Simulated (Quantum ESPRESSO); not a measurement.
# 1T-TaS2, 1 layer: parallel layout and speed, part 3 of 4

Aim: which layout of ranks, pools and threads brings 1T-TaS2, 1 layer to self-consistency fastest, and whether the result stays the same.

Quantum ESPRESSO 7.5; plane-wave DFT, PBE, GBRV ultrasoft pseudopotentials.

So far. Step 4 (Self-consistent run: 4 ranks, 1 pool, 1 thread a rank): Counted from each run's own zero (the Fermi level), the vacuum level differs from the first run's by -2 meV. Step 5 (Ground state: 2 ranks, 2 pools, 2 threads a rank): Counted from each run's own zero (the Fermi level), the vacuum level differs from the first run's by +1 meV.

## 6. SCF with pw.x: 2 ranks, 1 pool, 2 threads a rank

c4.in

```
&control
  prefix = 'c4'
  outdir = './out'
  pseudo_dir = './pseudo'
  calculation = 'scf'
  tprnfor = .true.
/
&system
  ibrav = 0
  nat = 3
  ntyp = 2
  ecutwfc = 40
  ecutrho = 200
  occupations = 'smearing'
  smearing = 'fd'
  degauss = 0.004
  assume_isolated = 'esm'
  esm_bc = 'bc1'
  nspin = 2
  starting_magnetization(2) = 0.17
/
&electrons
  conv_thr = 1e-07
  mixing_beta = 0.4
  electron_maxstep = 120
  mixing_mode = 'local-TF'
/
ATOMIC_SPECIES
  S   32.0600  s_pbe_v1.4.uspp.F.UPF
  Ta  180.9479  ta_pbe_v1.uspp.F.UPF
CELL_PARAMETERS angstrom
  3.34000000000000 0.00000000000000 0.00000000000000
  -1.67000000000000 2.89252484864002 0.00000000000000
  0.00000000000000 0.00000000000000 20.48796024442176
ATOMIC_POSITIONS crystal
  S   0.666666666667 0.333333333333 -0.085122193786
  Ta  0.000000000000 0.000000000000 0.000000000000
  S   0.333333333333 0.666666666667 0.085122193786
K_POINTS automatic
  12 12 1 0 0 0
```

The run is started by

```
$ OMP_NUM_THREADS=2 mpirun -n 2 pw.x -nk 1 -in c4.in > c4.out
```

What it wrote:

```text
[banner, memory and clock lines left out]
Program PWSCF v.7.5 starts
[...]
Message from routine setup:
[...]
number of electrons       =        25.00
     number of Kohn-Sham states=           17
     kinetic-energy cutoff     =      40.0000  Ry
     charge density cutoff     =     200.0000  Ry
[...]
number of k points=    19  Fermi-Dirac smearing, width (Ry)=  0.0040
[...]
Dense  grid:    63901 G-vectors     FFT dimensions: (  30,  30, 180)
[...]
negative rho (up, down):  5.342E-02 3.785E-02
     Starting wfcs are   21 randomized atomic wfcs
[...]
negative rho (up, down):  5.082E-02 4.066E-02
[...]
estimated scf accuracy    <       0.33188427 Ry
     total magnetization       =     0.53 Bohr mag/cell
     absolute magnetization    =     0.69 Bohr mag/cell
[...]
negative rho (up, down):  4.760E-02 4.440E-02
[...]
estimated scf accuracy    <       0.08416862 Ry
     total magnetization       =     0.41 Bohr mag/cell
     absolute magnetization    =     0.58 Bohr mag/cell
[...]
negative rho (up, down):  4.815E-02 4.432E-02
[...]
estimated scf accuracy    <       0.03760722 Ry
     total magnetization       =     0.27 Bohr mag/cell
     absolute magnetization    =     0.41 Bohr mag/cell
[...]
negative rho (up, down):  4.729E-02 4.740E-02
[...]
estimated scf accuracy    <       0.02046187 Ry
     total magnetization       =     0.25 Bohr mag/cell
     absolute magnetization    =     0.37 Bohr mag/cell
[...]
negative rho (up, down):  4.704E-02 4.664E-02
[...]
estimated scf accuracy    <       0.00499152 Ry
     total magnetization       =     0.11 Bohr mag/cell
     absolute magnetization    =     0.16 Bohr mag/cell
[...]
negative rho (up, down):  4.722E-02 4.679E-02
[...]
estimated scf accuracy    <       0.00473544 Ry
     total magnetization       =     0.14 Bohr mag/cell
     absolute magnetization    =     0.21 Bohr mag/cell
[...]
negative rho (up, down):  4.740E-02 4.742E-02
[...]
estimated scf accuracy    <       0.00272573 Ry
     total magnetization       =     0.13 Bohr mag/cell
     absolute magnetization    =     0.19 Bohr mag/cell
[...]
negative rho (up, down):  4.752E-02 4.752E-02
[...]
estimated scf accuracy    <       0.00238850 Ry
     total magnetization       =     0.08 Bohr mag/cell
     absolute magnetization    =     0.12 Bohr mag/cell
[...]
negative rho (up, down):  4.724E-02 4.700E-02
[...]
estimated scf accuracy    <       0.00060365 Ry
     total magnetization       =     0.05 Bohr mag/cell
     absolute magnetization    =     0.08 Bohr mag/cell
[...]
negative rho (up, down):  4.723E-02 4.719E-02
[...]
estimated scf accuracy    <       0.00063379 Ry
     total magnetization       =     0.02 Bohr mag/cell
     absolute magnetization    =     0.04 Bohr mag/cell
[...]
negative rho (up, down):  4.773E-02 4.782E-02
[...]
estimated scf accuracy    <       0.00049295 Ry
     total magnetization       =     0.03 Bohr mag/cell
     absolute magnetization    =     0.05 Bohr mag/cell
[...]
negative rho (up, down):  4.776E-02 4.781E-02
[...]
estimated scf accuracy    <       0.00002269 Ry
     total magnetization       =     0.02 Bohr mag/cell
     absolute magnetization    =     0.03 Bohr mag/cell
[...]
negative rho (up, down):  4.766E-02 4.774E-02
[...]
estimated scf accuracy    <       0.00012388 Ry
     total magnetization       =     0.01 Bohr mag/cell
     absolute magnetization    =     0.01 Bohr mag/cell
[...]
negative rho (up, down):  4.775E-02 4.777E-02
[...]
estimated scf accuracy    <       0.00005762 Ry
     total magnetization       =     0.01 Bohr mag/cell
     absolute magnetization    =     0.01 Bohr mag/cell
[...]
negative rho (up, down):  4.776E-02 4.777E-02
[...]
estimated scf accuracy    <       0.00000466 Ry
     total magnetization       =    -0.00 Bohr mag/cell
     absolute magnetization    =     0.00 Bohr mag/cell
[...]
negative rho (up, down):  4.776E-02 4.775E-02
[...]
estimated scf accuracy    <       0.00000090 Ry
     total magnetization       =     0.00 Bohr mag/cell
     absolute magnetization    =     0.00 Bohr mag/cell
[...]
negative rho (up, down):  4.775E-02 4.775E-02
[...]
estimated scf accuracy    <       0.00000030 Ry
     total magnetization       =     0.00 Bohr mag/cell
     absolute magnetization    =     0.00 Bohr mag/cell
[...]
negative rho (up, down):  4.775E-02 4.775E-02
[...]
estimated scf accuracy    <       0.00000019 Ry
     total magnetization       =     0.00 Bohr mag/cell
     absolute magnetization    =     0.00 Bohr mag/cell
[...]
negative rho (up, down):  4.775E-02 4.775E-02
[...]
the Fermi energy is    -5.3296 ev
!    total energy              =    -190.26524991 Ry
     estimated scf accuracy    <       0.00000003 Ry
     smearing contrib. (-TS)   =      -0.00148720 Ry
     internal energy E=F+TS    =    -190.26376271 Ry
[...]
one-electron contribution =     622.24007114 Ry
     hartree contribution      =    -315.86177661 Ry
     xc contribution           =     -58.89357725 Ry
     ewald contribution        =    -437.74848000 Ry
     total magnetization       =     0.00 Bohr mag/cell
     absolute magnetization    =     0.00 Bohr mag/cell
     convergence has been achieved in  19 iterations
     negative rho (up, down):  4.775E-02 4.775E-02
[...]
Total force =     0.137146     Total SCF correction =     0.000291
[...]
```

Run time: 56 s. Hardware: 2 MPI ranks of Arm Neoverse V2, shared host; peak memory 0.56 GiB; 2.7 min of CPU time.

Numbers from this step:

| Item | Value |
| --- | --- |
| Fermi energy | -5.330 eV |
| site moments | -1.00e-4, 8.00e-4, -1.00e-4 μB |
| vacuum line at the lower end of the cell, over the Fermi level | 5.330 eV |
| vacuum line at the upper end of the cell, over the Fermi level | 5.330 eV |

The program's own clock; routines nest. Time by routine:

| routine | wall time (s) | calls |
| --- | --- | --- |
| PWSCF | 55.86 | 1 |
| electrons | 53.9 | 1 |
| c_bands | 33.8 | 19 |
| cegterg | 31.13 | 722 |
| h_psi | 23.9 | 4650 |
| vloc_psi | 20.31 | 4650 |
| fftw | 19.31 | 91658 |
| sum_band | 12.57 | 19 |
| newd | 5.52 | 20 |
| calbec | 2.36 | 5524 |
| h_psi:calbec | 1.81 | 4650 |
| add_vuspsi | 1.63 | 4650 |
| s_psi | 1.52 | 4650 |
| mix_rho | 1.51 | 19 |

Counted from each run's own zero (the Fermi level), the vacuum level differs from the first run's by -1 meV.

## 7. Ground state: 1 rank, 1 pool, 4 threads a rank

c5.in is the input of step 6 with these lines changed:

```diff
@@ -1,3 +1,3 @@
 &control
-  prefix = 'c4'
+  prefix = 'c5'
   outdir = './out'
```

The run is started by

```
$ OMP_NUM_THREADS=4 pw.x -nk 1 -in c5.in > c5.out
```

What it wrote:

```text
[banner, memory and clock lines left out]
Program PWSCF v.7.5 starts
[...]
Message from routine setup:
[...]
number of electrons       =        25.00
     number of Kohn-Sham states=           17
     kinetic-energy cutoff     =      40.0000  Ry
     charge density cutoff     =     200.0000  Ry
[...]
number of k points=    19  Fermi-Dirac smearing, width (Ry)=  0.0040
[...]
Dense  grid:    63901 G-vectors     FFT dimensions: (  30,  30, 180)
[...]
negative rho (up, down):  5.342E-02 3.785E-02
     Starting wfcs are   21 randomized atomic wfcs
[...]
negative rho (up, down):  5.083E-02 4.066E-02
[...]
estimated scf accuracy    <       0.33218023 Ry
     total magnetization       =     0.53 Bohr mag/cell
     absolute magnetization    =     0.69 Bohr mag/cell
[...]
negative rho (up, down):  4.759E-02 4.444E-02
[...]
estimated scf accuracy    <       0.08492816 Ry
     total magnetization       =     0.41 Bohr mag/cell
     absolute magnetization    =     0.57 Bohr mag/cell
[...]
negative rho (up, down):  4.806E-02 4.427E-02
[...]
estimated scf accuracy    <       0.03810269 Ry
     total magnetization       =     0.27 Bohr mag/cell
     absolute magnetization    =     0.41 Bohr mag/cell
[...]
negative rho (up, down):  4.721E-02 4.728E-02
[...]
estimated scf accuracy    <       0.02145000 Ry
     total magnetization       =     0.26 Bohr mag/cell
     absolute magnetization    =     0.38 Bohr mag/cell
[...]
negative rho (up, down):  4.700E-02 4.663E-02
[...]
estimated scf accuracy    <       0.00369637 Ry
     total magnetization       =     0.11 Bohr mag/cell
     absolute magnetization    =     0.17 Bohr mag/cell
[...]
negative rho (up, down):  4.711E-02 4.671E-02
[...]
estimated scf accuracy    <       0.00544664 Ry
     total magnetization       =     0.14 Bohr mag/cell
     absolute magnetization    =     0.21 Bohr mag/cell
[...]
negative rho (up, down):  4.741E-02 4.733E-02
[...]
estimated scf accuracy    <       0.00404604 Ry
     total magnetization       =     0.14 Bohr mag/cell
     absolute magnetization    =     0.20 Bohr mag/cell
[...]
negative rho (up, down):  4.761E-02 4.762E-02
[...]
estimated scf accuracy    <       0.00341572 Ry
     total magnetization       =     0.09 Bohr mag/cell
     absolute magnetization    =     0.14 Bohr mag/cell
[...]
negative rho (up, down):  4.692E-02 4.675E-02
[...]
estimated scf accuracy    <       0.00078874 Ry
     total magnetization       =     0.05 Bohr mag/cell
     absolute magnetization    =     0.09 Bohr mag/cell
[...]
negative rho (up, down):  4.714E-02 4.709E-02
[...]
estimated scf accuracy    <       0.00101361 Ry
     total magnetization       =     0.02 Bohr mag/cell
     absolute magnetization    =     0.04 Bohr mag/cell
[...]
negative rho (up, down):  4.764E-02 4.766E-02
[...]
estimated scf accuracy    <       0.00089588 Ry
     total magnetization       =     0.04 Bohr mag/cell
     absolute magnetization    =     0.06 Bohr mag/cell
[...]
negative rho (up, down):  4.774E-02 4.779E-02
[...]
estimated scf accuracy    <       0.00016223 Ry
     total magnetization       =     0.03 Bohr mag/cell
     absolute magnetization    =     0.05 Bohr mag/cell
[...]
negative rho (up, down):  4.767E-02 4.772E-02
[...]
estimated scf accuracy    <       0.00042153 Ry
     total magnetization       =     0.02 Bohr mag/cell
     absolute magnetization    =     0.03 Bohr mag/cell
[...]
negative rho (up, down):  4.773E-02 4.772E-02
[...]
estimated scf accuracy    <       0.00028179 Ry
     total magnetization       =     0.02 Bohr mag/cell
     absolute magnetization    =     0.02 Bohr mag/cell
[...]
negative rho (up, down):  4.778E-02 4.776E-02
[...]
estimated scf accuracy    <       0.00000987 Ry
     total magnetization       =    -0.01 Bohr mag/cell
     absolute magnetization    =     0.01 Bohr mag/cell
[...]
negative rho (up, down):  4.776E-02 4.776E-02
[...]
estimated scf accuracy    <       0.00000056 Ry
     total magnetization       =     0.00 Bohr mag/cell
     absolute magnetization    =     0.01 Bohr mag/cell
[...]
negative rho (up, down):  4.775E-02 4.776E-02
[...]
estimated scf accuracy    <       0.00000308 Ry
     total magnetization       =     0.00 Bohr mag/cell
     absolute magnetization    =     0.00 Bohr mag/cell
[...]
negative rho (up, down):  4.774E-02 4.775E-02
[...]
estimated scf accuracy    <       0.00000010 Ry
     total magnetization       =     0.00 Bohr mag/cell
     absolute magnetization    =     0.00 Bohr mag/cell
[...]
negative rho (up, down):  4.775E-02 4.775E-02
[...]
estimated scf accuracy    <       0.00000306 Ry
     total magnetization       =     0.00 Bohr mag/cell
     absolute magnetization    =     0.00 Bohr mag/cell
[...]
negative rho (up, down):  4.775E-02 4.775E-02
[...]
estimated scf accuracy    <       0.00000084 Ry
     total magnetization       =     0.00 Bohr mag/cell
     absolute magnetization    =     0.00 Bohr mag/cell
[...]
negative rho (up, down):  4.775E-02 4.775E-02
[...]
estimated scf accuracy    <       0.00000020 Ry
     total magnetization       =     0.00 Bohr mag/cell
     absolute magnetization    =     0.00 Bohr mag/cell
[...]
negative rho (up, down):  4.775E-02 4.775E-02
[...]
the Fermi energy is    -5.3287 ev
!    total energy              =    -190.26524992 Ry
     estimated scf accuracy    <       0.00000002 Ry
     smearing contrib. (-TS)   =      -0.00148728 Ry
     internal energy E=F+TS    =    -190.26376264 Ry
[...]
one-electron contribution =     622.24391127 Ry
     hartree contribution      =    -315.86564757 Ry
     xc contribution           =     -58.89354634 Ry
     ewald contribution        =    -437.74848000 Ry
     total magnetization       =     0.00 Bohr mag/cell
     absolute magnetization    =     0.00 Bohr mag/cell
     convergence has been achieved in  22 iterations
     negative rho (up, down):  4.775E-02 4.775E-02
[...]
Total force =     0.137159     Total SCF correction =     0.000399
[...]
```

It took 13 min on 1 MPI rank; peak memory 0.52 GiB.

This step gave:

* Fermi energy: -5.329 eV
* site moments: 0, 6.00e-4, 0 μB
* vacuum line at the lower end of the cell, over the Fermi level: 5.329 eV
* vacuum line at the upper end of the cell, over the Fermi level: 5.329 eV

The program's own clock; routines nest. Time by routine:

```
     routine  wall time (s)   calls
       PWSCF          778.5       1
   electrons          765.6       1
        fftw          707.5  114248
     c_bands          640.8      22
     cegterg          634.7     836
       h_psi          633.6    5695
    vloc_psi          628.2    5695
    sum_band          109.8      22
        newd          11.98      23
    init_run          11.76       1
     wfcinit          10.76       1
      calbec           3.36    6683
   init_us_2           3.08    1748
h_psi:calbec           2.65    5695
```

Counted from each run's own zero (the Fermi level), the vacuum level differs from the first run's by -2 meV.

## 8. SCF with pw.x: 2 ranks, 2 pools, 1 thread a rank

c6.in is the input of step 7 with these lines changed:

```diff
@@ -1,3 +1,3 @@
 &control
-  prefix = 'c5'
+  prefix = 'c6'
   outdir = './out'
```

The run is started by

```
$ OMP_NUM_THREADS=1 mpirun -n 2 pw.x -nk 2 -in c6.in > c6.out
```

What it wrote:

```text
[banner, memory and clock lines left out]
Program PWSCF v.7.5 starts
[...]
Message from routine setup:
[...]
number of electrons       =        25.00
     number of Kohn-Sham states=           17
     kinetic-energy cutoff     =      40.0000  Ry
     charge density cutoff     =     200.0000  Ry
[...]
number of k points=    19  Fermi-Dirac smearing, width (Ry)=  0.0040
[...]
Dense  grid:    63901 G-vectors     FFT dimensions: (  30,  30, 180)
[...]
negative rho (up, down):  5.342E-02 3.785E-02
     Starting wfcs are   21 randomized atomic wfcs
[...]
negative rho (up, down):  5.082E-02 4.065E-02
[...]
estimated scf accuracy    <       0.33232512 Ry
     total magnetization       =     0.52 Bohr mag/cell
     absolute magnetization    =     0.69 Bohr mag/cell
[...]
negative rho (up, down):  4.760E-02 4.443E-02
[...]
estimated scf accuracy    <       0.08469988 Ry
     total magnetization       =     0.41 Bohr mag/cell
     absolute magnetization    =     0.57 Bohr mag/cell
[...]
negative rho (up, down):  4.807E-02 4.429E-02
[...]
estimated scf accuracy    <       0.03836188 Ry
     total magnetization       =     0.28 Bohr mag/cell
     absolute magnetization    =     0.41 Bohr mag/cell
[...]
negative rho (up, down):  4.722E-02 4.732E-02
[...]
estimated scf accuracy    <       0.02183982 Ry
     total magnetization       =     0.26 Bohr mag/cell
     absolute magnetization    =     0.38 Bohr mag/cell
[...]
negative rho (up, down):  4.700E-02 4.665E-02
[...]
estimated scf accuracy    <       0.00347956 Ry
     total magnetization       =     0.12 Bohr mag/cell
     absolute magnetization    =     0.18 Bohr mag/cell
[...]
negative rho (up, down):  4.712E-02 4.674E-02
[...]
estimated scf accuracy    <       0.00546275 Ry
     total magnetization       =     0.14 Bohr mag/cell
     absolute magnetization    =     0.21 Bohr mag/cell
[...]
negative rho (up, down):  4.737E-02 4.726E-02
[...]
estimated scf accuracy    <       0.00386919 Ry
     total magnetization       =     0.14 Bohr mag/cell
     absolute magnetization    =     0.20 Bohr mag/cell
[...]
negative rho (up, down):  4.754E-02 4.753E-02
[...]
estimated scf accuracy    <       0.00332907 Ry
     total magnetization       =     0.09 Bohr mag/cell
     absolute magnetization    =     0.14 Bohr mag/cell
[...]
negative rho (up, down):  4.713E-02 4.696E-02
[...]
estimated scf accuracy    <       0.00081312 Ry
     total magnetization       =     0.05 Bohr mag/cell
     absolute magnetization    =     0.09 Bohr mag/cell
[...]
negative rho (up, down):  4.726E-02 4.719E-02
[...]
estimated scf accuracy    <       0.00112194 Ry
     total magnetization       =     0.02 Bohr mag/cell
     absolute magnetization    =     0.04 Bohr mag/cell
[...]
negative rho (up, down):  4.758E-02 4.757E-02
[...]
estimated scf accuracy    <       0.00075964 Ry
     total magnetization       =     0.03 Bohr mag/cell
     absolute magnetization    =     0.06 Bohr mag/cell
[...]
negative rho (up, down):  4.770E-02 4.774E-02
[...]
estimated scf accuracy    <       0.00018943 Ry
     total magnetization       =     0.03 Bohr mag/cell
     absolute magnetization    =     0.05 Bohr mag/cell
[...]
negative rho (up, down):  4.766E-02 4.770E-02
[...]
estimated scf accuracy    <       0.00026470 Ry
     total magnetization       =     0.02 Bohr mag/cell
     absolute magnetization    =     0.02 Bohr mag/cell
[...]
negative rho (up, down):  4.773E-02 4.770E-02
[...]
estimated scf accuracy    <       0.00014461 Ry
     total magnetization       =     0.01 Bohr mag/cell
     absolute magnetization    =     0.02 Bohr mag/cell
[...]
negative rho (up, down):  4.777E-02 4.775E-02
[...]
estimated scf accuracy    <       0.00003957 Ry
     total magnetization       =    -0.01 Bohr mag/cell
     absolute magnetization    =     0.01 Bohr mag/cell
[...]
negative rho (up, down):  4.776E-02 4.776E-02
[...]
estimated scf accuracy    <       0.00000505 Ry
     total magnetization       =     0.00 Bohr mag/cell
     absolute magnetization    =     0.00 Bohr mag/cell
[...]
negative rho (up, down):  4.774E-02 4.775E-02
[...]
estimated scf accuracy    <       0.00000016 Ry
     total magnetization       =     0.00 Bohr mag/cell
     absolute magnetization    =     0.00 Bohr mag/cell
[...]
negative rho (up, down):  4.774E-02 4.775E-02
[...]
estimated scf accuracy    <       0.00000026 Ry
     total magnetization       =     0.00 Bohr mag/cell
     absolute magnetization    =     0.00 Bohr mag/cell
[...]
negative rho (up, down):  4.775E-02 4.775E-02
[...]
the Fermi energy is    -5.3282 ev
!    total energy              =    -190.26524990 Ry
     estimated scf accuracy    <       0.00000005 Ry
     smearing contrib. (-TS)   =      -0.00148727 Ry
     internal energy E=F+TS    =    -190.26376263 Ry
[...]
one-electron contribution =     622.24406378 Ry
     hartree contribution      =    -315.86578020 Ry
     xc contribution           =     -58.89356622 Ry
     ewald contribution        =    -437.74848000 Ry
     total magnetization       =     0.00 Bohr mag/cell
     absolute magnetization    =     0.00 Bohr mag/cell
     convergence has been achieved in  19 iterations
     negative rho (up, down):  4.775E-02 4.775E-02
[...]
Total force =     0.137450     Total SCF correction =     0.000689
[...]
```

The job ended after 72 s (2 MPI ranks; peak memory 0.61 GiB).

This step gave:

```
Fermi energy                                                   : -5.328 eV
site moments                                                   : -1.00e-4, 7.00e-4, -1.00e-4 μB
vacuum line at the lower end of the cell, over the Fermi level : 5.328 eV
vacuum line at the upper end of the cell, over the Fermi level : 5.328 eV
```

The program's own clock; routines nest. Time by routine:

| routine | wall time (s) | calls |
| --- | --- | --- |
| PWSCF | 71.37 | 1 |
| electrons | 68.91 | 1 |
| c_bands | 43.19 | 19 |
| cegterg | 38.05 | 361 |
| h_psi | 27.35 | 2297 |
| fftw | 21.55 | 46175 |
| vloc_psi | 21.29 | 2297 |
| sum_band | 14.03 | 19 |
| newd | 6.03 | 20 |
| calbec | 3.94 | 2734 |
| mix_rho | 3.86 | 19 |
| add_vuspsi | 2.97 | 2297 |
| h_psi:calbec | 2.96 | 2297 |
| s_psi | 2.9 | 2297 |

Counted from each run's own zero (the Fermi level), the vacuum level differs from the first run's by -3 meV.

(Continued in part 4 of 4.)

[Logs are printed without paths, hosts, clocks, repeated set-up lines and the standing remarks that a program may print on its own settings, such as how far it seeks lower states.]

[Hosts, paths, dates, database ids (printed as entryN), source tags and the programs' standing remarks are cut or masked in the printed files.]

[Maps of the electrostatic potential energy from the unnamed code leave out the sawtooth potential of an applied field or a dipole correction, so their vacuum need not be flat; planar profiles and work functions include it.]
